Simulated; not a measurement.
# Be4P2O (built on the sites of a database entry of Ca4Sb2O), mode at Γ of 338.0i cm⁻¹, pattern of space group no. 42: energy from the parent against largest atomic shift, fitted and tested on a withheld row

System: Be4P2O (built on the sites of a database entry of Ca4Sb2O), mode at Γ of 338.0i cm⁻¹, pattern of space group no. 42, 4 Be, 2 P and 1 O in the cell. Cell as run: a = 6.030, b = 6.030, c = 6.030 Å, angles 145.4, 145.4, 49.7°, 7 atoms. From the study “Be4P2O (built on the sites of a database entry of Ca4Sb2O): a soft mode frozen in”.

Method: DFT PBEsol, scalar-relativistic, plane waves, PAW. Settings shared by all rows: cutoff 420 eV, Methfessel-Paxton occupations, smearing width 0.2 eV. Each path keeps the symmetry of its pattern, so a lower phase may lie along a pattern not tried. The starting cell was built on a prototype and not taken from a measurement, so the phase need not exist.

Results; the value marked ? is withheld:

| largest atomic shift (Å) | energy from the parent (meV/atom) |
| --- | --- |
| 0 | 0.0 |
| 0.04 | ? |
| 0.08 | -4.1 |
| 0.14 | -11.6 |
| 0.22 | -23.9 |
| 0.32 | -33.3 |
| 0.45 | -10.0 |
| 0.6 | 123.3 |

**Question.** Choose a law, fit it, and give the withheld energy from the parent (largest atomic shift = 0.04 Å).

**Law.** Measured from the parent, where it is zero, the energy is expanded in even powers of the amplitude, as for a mode whose two signs are alike. In symbols, E = c2 u² + c4 u⁴ + c6 u⁶, with energy from the parent in meV/atom.

**Fit.** Least squares on 6 rows gives c2 = -639.482, c4 = 3159.97 and c6 = -1200.94.

| largest atomic shift (Å) | computed | fit | computed − fit |
| --- | --- | --- | --- |
| 0.08 | -4.1 | -3.96 | -0.14 |
| 0.14 | -11.6 | -11.33 | -0.27 |
| 0.22 | -23.9 | -23.68 | -0.22 |
| 0.32 | -33.3 | -33.64 | 0.34 |
| 0.45 | -10.0 | -9.89 | -0.11 |
| 0.6 | 123.3 | 123.29 | 0.01 |

The quadratic term is negative, so the parent is unstable along this mode; the fit's minimum lies at u = 0.328 Å, 33.7 meV/atom down.

**Prediction.** At largest atomic shift = 0.04 Å the law predicts -1.02 meV/atom. The computed value is -1.1 meV/atom, 0.08 below the prediction. The row lies between zero, where the law vanishes, and the first fitted row, so this is an interpolation. The miss is smaller than the rms residual of the fit, 0.21.

Measured cost of this study's runs, whether or not they are used above (PBEsol, Be4P2O, 7 atoms, cutoff 420 eV), all on 8 threads of Intel Xeon Platinum 8259CL at 2.50GHz (Skylake/Cascade Lake), shared host:

| run | k-mesh | runs | wall time |
| --- | --- | --- | --- |
| SCF | 8×8×8 | 1 | 1.2 s |
| cell relaxation | 8×8×8 | 1 | 16 s |
| cell relaxation | 14×14×14 | 2 | 22 to 37 s each |
| cell relaxation | 16×16×16 | 2 | 32 s to 5.8 min each |
| DFPT phonons | 16×16×16 | 1 | 4.7 min |
| SCF | 16×16×16 | 16 | 5.7 to 24 s each |
| DFPT phonons | 14×14×14 | 1 | 6.4 min |

[Hosts, paths, dates, database ids (printed as entryN), source tags and the programs' standing remarks are cut or masked in the printed files.]
